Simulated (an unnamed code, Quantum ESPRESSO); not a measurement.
# STM maps of silicene, 3×3 cell, one Si replaced by P, part 4 of 5

What would a tunnelling microscope show on silicene, 3×3 cell, one Si replaced by P at either bias?

Quantum ESPRESSO 7.5; plane-wave DFT, PBE, GBRV ultrasoft pseudopotentials; geometry and cross-check by the unnamed code with PAW datasets.

So far. Step 2 (Relaxation with the unnamed code): The relaxation lowers the energy by 4 meV an atom. Step 4 (Electrostatic potential): A straight line through the vacuum has a slope of 2 meV/Å; the tail of the density may enter that fit.

**8. States from -0.4 to 0.4 eV**

ildos2.in

```
&inputpp
  prefix = 'nscf'
  outdir = './out'
  filplot = 'ildos2.dat'
  plot_num = 10
  emin = -2.5157
  emax = -1.7157
/
```

The run is started by

```
OMP_NUM_THREADS=1 mpirun -n 4 pp.x -in ildos2.in > ildos2.out
```

Read from the output:

| Quantity | Value |
| --- | --- |
| corrugation, -0.4 to 0.4 eV, current set at 2.5 Å | 0.8207 Å |
| decay constant κ of the states from -0.4 to 0.4 eV (the density falls as exp(−2κz)) | 1.361 Å⁻¹ |

Window -0.4 to 0.4 eV. Planar mean of the window's density against height over the top atom:

| height over the top atom (Å) | planar mean of the window's density (e/Å³) |
| --- | --- |
| 1.50 | 0.00332 |
| 1.70 | 0.00207 |
| 1.90 | 0.00126 |
| 2.10 | 7.6e-4 |
| 2.30 | 4.5e-4 |
| 2.50 | 2.7e-4 |
| 2.70 | 1.6e-4 |
| 2.90 | 9.2e-5 |
| 3.10 | 5.3e-5 |
| 3.30 | 3.1e-5 |
| 3.50 | 1.8e-5 |
| 3.70 | 1.0e-5 |
| 3.90 | 6.1e-6 |
| 4.10 | 3.4e-6 |
| 4.30 | 1.8e-6 |
| 4.50 | 9.9e-7 |
| 4.70 | 6.0e-7 |
| 4.90 | 4.5e-7 |

Tip height over the top atom over a1 and a2. Window -0.4 to 0.4 eV about the Fermi level; constant current, set by the mean density at 2.5 Å.

Values in Å, 12 rows by 16 columns, each cell a mean:
```
2.37 2.59 2.69 2.59 2.30 2.21 2.45 2.60 2.56 2.33 2.20 2.44 2.66 2.67 2.50 2.28
2.60 2.74 2.69 2.46 2.26 2.41 2.62 2.65 2.47 2.28 2.39 2.64 2.74 2.65 2.45 2.40
2.56 2.56 2.44 2.29 2.26 2.36 2.43 2.36 2.27 2.29 2.44 2.57 2.56 2.48 2.44 2.47
2.36 2.40 2.44 2.40 2.25 2.15 2.21 2.34 2.43 2.41 2.36 2.36 2.43 2.48 2.46 2.38
2.47 2.64 2.69 2.58 2.35 2.32 2.53 2.68 2.66 2.51 2.37 2.45 2.58 2.59 2.48 2.37
2.63 2.73 2.68 2.49 2.37 2.51 2.69 2.73 2.61 2.47 2.47 2.58 2.64 2.57 2.46 2.47
2.49 2.49 2.35 2.21 2.25 2.42 2.51 2.48 2.44 2.44 2.46 2.49 2.48 2.46 2.43 2.43
2.23 2.28 2.34 2.33 2.25 2.21 2.28 2.42 2.51 2.47 2.36 2.35 2.46 2.52 2.44 2.29
2.39 2.69 2.80 2.67 2.34 2.28 2.52 2.69 2.67 2.50 2.38 2.52 2.69 2.68 2.49 2.25
2.64 2.85 2.79 2.45 2.22 2.48 2.69 2.72 2.57 2.39 2.45 2.65 2.74 2.62 2.34 2.23
2.53 2.56 2.33 2.18 2.32 2.47 2.51 2.42 2.30 2.27 2.37 2.50 2.51 2.38 2.20 2.22
2.23 2.27 2.37 2.43 2.35 2.22 2.21 2.30 2.35 2.27 2.17 2.25 2.40 2.44 2.35 2.22
```
Columns: a1 from 0 to 0.972; rows upwards: a2 from 0 to 0.972.

**9. The same in the unnamed code**

A second code with its own PAW datasets, on the same atoms.

Level of this step: plane-wave DFT, PBE, unnamed-code PAW (unnamed code).

input.yaml

```yaml
crystal:
  lattice:
    - [11.61, 0.0, 0.0]
    - [-5.805, 10.0545549379, 0.0]
    - [0.0, 0.0, 15.45]
  atoms:
    - { symbol: Si, position: [0.219930029, 0.1134033044, 0.4824101498] }
    - { symbol: Si, position: [0.219930029, 0.4398600579, 0.4824101498] }
    - { symbol: Si, position: [0.2218901905, 0.7776117619, 0.4829980552] }
    - { symbol: Si, position: [0.5557215714, 0.1114431429, 0.4829980552] }
    - { symbol: Si, position: [0.5558246645, 0.4445789989, 0.4849241816] }
    - { symbol: Si, position: [0.5557215714, 0.7776117619, 0.4829980552] }
    - { symbol: Si, position: [0.8934732754, 0.1134033044, 0.4824101498] }
    - { symbol: Si, position: [0.8887543344, 0.4445789989, 0.4849241816] }
    - { symbol: Si, position: [0.8887543344, 0.7775086689, 0.4849241816] }
    - { symbol: P, position: [0.1111111111, 0.2222222222, 0.5244320836], spin: 1.0 }
    - { symbol: Si, position: [0.1110401622, 0.5539857164, 0.5160263651] }
    - { symbol: Si, position: [0.1110401622, 0.8903877791, 0.5160263651] }
    - { symbol: Si, position: [0.4429455542, 0.2222931711, 0.5160263651] }
    - { symbol: Si, position: [0.4429455542, 0.5539857164, 0.5160263651] }
    - { symbol: Si, position: [0.4444444444, 0.8888888889, 0.5126612137] }
    - { symbol: Si, position: [0.7793476169, 0.2222931711, 0.5160263651] }
    - { symbol: Si, position: [0.7777777778, 0.5555555556, 0.5157513524] }
    - { symbol: Si, position: [0.7793476169, 0.8903877791, 0.5160263651] }
magnetization:
  spin_polarized: true
kpoints:
  mp_grid: { grid: [5, 5, 1] }
hamiltonian:
  xc: pbe
scf:
  occupations: { method: fermi_dirac, width: 0.05 }
  convergence: { dr2_threshold: 1.0e-08 }
output:
  band_densities:
    - { e_range: [-1.0, 0.0] }
    - { e_range: [0.0, 1.0] }
    - { e_range: [-0.4, 0.4] }
  write_potential: true
  write_density: true
  volumetric_format: npy
```

The run is started by

```
dft run input.yaml --threads 4 --pin off --max-ram 8192MiB --backend cpu --events-out ev --progress --plain --runs-dir out
```

Numbers of over 12 decimals in the logs are rounded to 6 here.

Output:

```text
[...]
Crystal: 18 atoms, lattice volume = 1803.531 Å³
Basis set: ecut = 420 eV, 35325 PW (Γ)
Bands: 55, of which v1, the nominal top of the filled ones, is band 37 counted from 1 (36 counted from 0)
Symmetry: 6 space group operations
[...]
k-points: 5 of 25 (time reversal used)
[...]
Starting moments: Σ|m| = 1 μB on 1 of 18 sites
[...]
SCF iter   1: F=—  HF=-11555.366063 eV  |F-HF|=—  |Δ(HF+E_count)|=         —  Δρ=1.02e-2 (↑9.97e-3 ↓1.02e-2)  dr2=8.14e0  dr2_m=8.96e-2  M=0.239 μB ∫|m|=0.384 μB  β_m=0.30  ethr=3.10e-3  ⟨swp⟩=9.8  Hψ=3374  notcnv=0  defer=7
[...]
SCF iter  18: F=-11553.115893 eV  HF=-11553.115893 eV  |F-HF|=1.07e-10  |Δ(HF+E_count)|=   1.21e-9  Δρ=5.46e-8 (↑5.28e-8 ↓5.46e-8)  dr2=5.05e-11  dr2_m=4.49e-11  M=0.000 μB ∫|m|=0.000 μB  ethr=1.00e-12  ⟨swp⟩=3.9  Hψ=1268  notcnv=0
SCF 1 converged in 18 iterations: F = -11553.115893 eV  dr2 = 5.05e-11
[...]
WARN: The output density's exchange-correlation potential varies sharply where the density is thin. Do not read a vacuum level from v_tot or v_xc, or from such a field of the output density. On a cell that repeats whose density bears no net charge and no dipole along the vacuum's axis use v_es (v_loc + v_h of the components); under efield.dipole_correction with no amplitude use v_es + v_field, which holds any externa [...]
SCF converged after 18 iterations
Magnetization: 0.0000 μB (36.5000 up, 36.5000 down)
Absolute magnetization: 0.0001 μB (∫|ρ↑−ρ↓|, with the PAW one-centre terms)
[...]
Per-site moments (μB) at R_I (Å): [(8.964426101507876e-7, 0.941545), (8.96442610141969e-7, 0.941545), (1.9763816975484554e-6, 0.942205), (1.976381697544662e-6, 0.942205), (-3.719751730545318e-8, 0.941283), (1.9763816975435544e-6, 0.942205), (8.964426101494359e-7, 0.941545), (-3.719751730449872e-8, 0.941283), (-3.719751730358268e-8, 0.941283), (5.886845697130077e-7, 0.941545), (-6.891702381391364e-7, 0.943036), (-6.891702381547356e-7, 0.943036), (-6.891702381537165e-7, 0.943036), (-6.891702381416495e-7, 0.943036), (-2.1946547981173323e-6, 0.942205), (-6.891702381569726e-7, 0.943036), (8.079303710225919e-7, 0.941283), (-6.891702381642685e-7, 0.943036)]
Free energy (F): -11553.115893 eV
[...]
Internal energy: -11553.058144 eV  (E = F + TS)
E sigma→0 (E₀):  -11553.087019 eV
Entropy (-TS):   -0.057748 eV (-3.208 meV/atom)
Fermi energy:    -2.104203 eV
[...]
--- Band table (eV; the first three rows and the last of 10) ---
  k-point 0 ↑: bands = [... 33 lower, -3.6785, -2.7880, -2.4490, -2.4490, -2.3967, -1.5976, -1.2884, -1.2884, ... 14 higher]
  k-point 1 ↑: bands = [... 33 lower, -3.7665, -3.0576, -2.8550, -2.2039, -2.0186, -1.5513, -1.3674, -1.1410, ... 14 higher]
  k-point 2 ↑: bands = [... 33 lower, -3.5530, -3.3745, -3.2835, -2.0009, -1.7169, -1.6591, -1.4008, -1.3484, ... 14 higher]
  k-point 4 ↓: bands = [... 33 lower, -3.4916, -3.3623, -3.2848, -2.0475, -1.8061, -1.7841, -1.2585, -1.0949, ... 14 higher]
--- Band densities, each state counted as filled ---
  window                                       electrons  max residual (eV)  cut levels
  e_range: [-1, 0]                   1.120000 + 1.120000             3.9e-6           0
  e_range: [0, 1]                    4.720000 + 4.720000             3.0e-4           0
  e_range: [-0.4, 0.4]               2.280000 + 2.280000             9.3e-5           0
```

The job ended after 52 s (4 threads; peak memory 3 GiB; 3.3 min of CPU time).

Read from the output:

* free energy: -11553.1159 eV
* energy at zero smearing: -11553.0870 eV
* smearing term TS: 0.05775 eV
* Fermi energy: -2.104 eV
* corrugation, -1 to 0 eV, current set at 3.5 Å: 1.435 Å
* decay constant κ of the states from -1 to 0 eV (the density falls as exp(−2κz)): 1.482 Å⁻¹
* apparent barrier height (κ/0.512)², -1 to 0 eV: 8.372 eV
* corrugation, 0 to 1 eV, current set at 2.5 Å: 0.7310 Å
* corrugation, 0 to 1 eV, current set at 3.5 Å: 0.7792 Å
* decay constant κ of the states from 0 to 1 eV (the density falls as exp(−2κz)): 1.307 Å⁻¹
* apparent barrier height (κ/0.512)², 0 to 1 eV: 6.511 eV
* corrugation, -0.4 to 0.4 eV, current set at 2.5 Å: 0.8153 Å
* corrugation, -0.4 to 0.4 eV, current set at 3.5 Å: 0.8239 Å
* decay constant κ of the states from -0.4 to 0.4 eV (the density falls as exp(−2κz)): 1.391 Å⁻¹

Tip height over the top atom over a1 and a2. Window -1 to 0 eV about the Fermi level; constant current, set by the mean density at 3.5 Å.

Ten even steps from '_' (2.65 Å) to '@' (3.82 Å), each cell a mean:
```
==++##%%%%%%##**==....==**##%%%%##**--..::++##%%%%%%%%**++==
**##%%@@@@%%##**++==++##%%%%%%%%##**====++##%%@@@@%%%%##****
##%%%%@@%%%%##******##%%%%%%%%%%##******##%%%%@@%%%%####**##
%%%%%%%%%%############%%%%%%%%############%%%%%%%%##########
############################################################
++==++****######**++====++++**######**++++==++****######**++
..::==**######**++::__..==**######**++--..--++**##%%%%##**==
::==**##%%%%##**==::..--**##%%%%##**==::::++##%%@@@@%%##++--
++**##%%%%%%##**++==++**%%%%%%%%##**====**##%%@@@@@@%%##++==
##%%%%@@@@%%####****##%%@@@@@@%%##******##@@@@@@@@@@%%##****
%%%%%%@@%%%%########%%%%@@%%%%%%########%%@@@@@@@@%%%%######
##%%%%%%####****######%%%%%%##########%%%%%%%%%%%%##########
****************************############****##############**
==----==++++++++==----==++**######**++======++****######**++
__..--++******==::__..==**########**==::..--++**##%%####++--
..==**######**==::..==**##%%%%%%##**==----++##%%%%%%%%**++::
++**##%%%%##**====++**%%%%@@@@%%##**++++**##%%@@@@%%%%**++==
**##%%%%####++++++##%%%%@@@@%%%%####**####%%%%@@%%%%##**++++
**######**++++****##%%%%%%%%##############%%%%%%%%####**++++
++++++++++++****######********########******########****++++
....--==++**####**++======++**####**++======++**######**++--
__::==**########++::__..==**######**==..__--++**######**++::
```
Columns: a1 from 0 to 0.975; rows upwards: a2 from 0 to 0.975.

Tip height over the top atom over a1 and a2. Window 0 to 1 eV about the Fermi level; constant current, set by the mean density at 2.5 Å.

Ten even steps from '_' (2.13 Å) to '@' (2.83 Å), each cell a mean:
```
::==**######**==::____::==++****++--..____--++**######++--::
==**%%@@@@%%**==....::==**####**++--....--**%%@@@@%%##==::::
**%%@@@@@@##++::..::==**######**==::..::++##@@@@@@%%**--::--
**%%@@%%##++::....::==**##**++--::__..--**%%@@@@##++--..::==
**####**==::______::--==++==--..____..--++####**==--....::==
======--::....____..::::::..........::--======--::::..::::--
::------====--::..______..::--======----::::::----------::::
::==++**####++==::____..==++**##**++==::::--==++****++==::::
==**%%@@@@%%**==..__::==##%%@@%%##**--::--++**##%%##**==::::
**%%@@@@@@%%++::__..==##@@@@@@%%##++::::==**%%%%%%##++--::--
**%%@@@@%%**::____::++##@@@@%%**==::::--++##%%%%##++--::::==
**####**++::____..--++####**++--::..::--==****++==::....::==
======--::..____..--======--::......::::--==----::::......::
::::--::::::::::::::::::::::::--------::::::::--------::::..
::--==++++++++==--::::::--++******++--::::--==++******==--::
--++**%%%%%%##++--::--==##%%@@%%##**==----++##%%@@%%##++--::
++##%%@@@@%%**==----++##@@@@@@%%##++----++##@@@@@@%%##==----
++##@@@@%%##==::..--++##@@@@%%##++--::--**%%@@@@%%##==::..--
++##%%##**--..__..--++######**--::....--++######++--..__..--
==++++==::..______::--====--::..____..::======--..______..--
------::::....______..........................____....::::::
::::--======--::..______..::------::..______..::========--::
```
Columns: a1 from 0 to 0.975; rows upwards: a2 from 0 to 0.975.

(Continued in part 5 of 5.)

[Logs are printed without paths, hosts, clocks, repeated set-up lines and the standing remarks that a program may print on its own settings, such as how far it seeks lower states.]

[Hosts, paths, dates, database ids (printed as entryN), source tags and the programs' standing remarks are cut or masked in the printed files.]

[Maps of the electrostatic potential energy from the unnamed code leave out the sawtooth potential of an applied field or a dipole correction, so their vacuum need not be flat; planar profiles and work functions include it.]
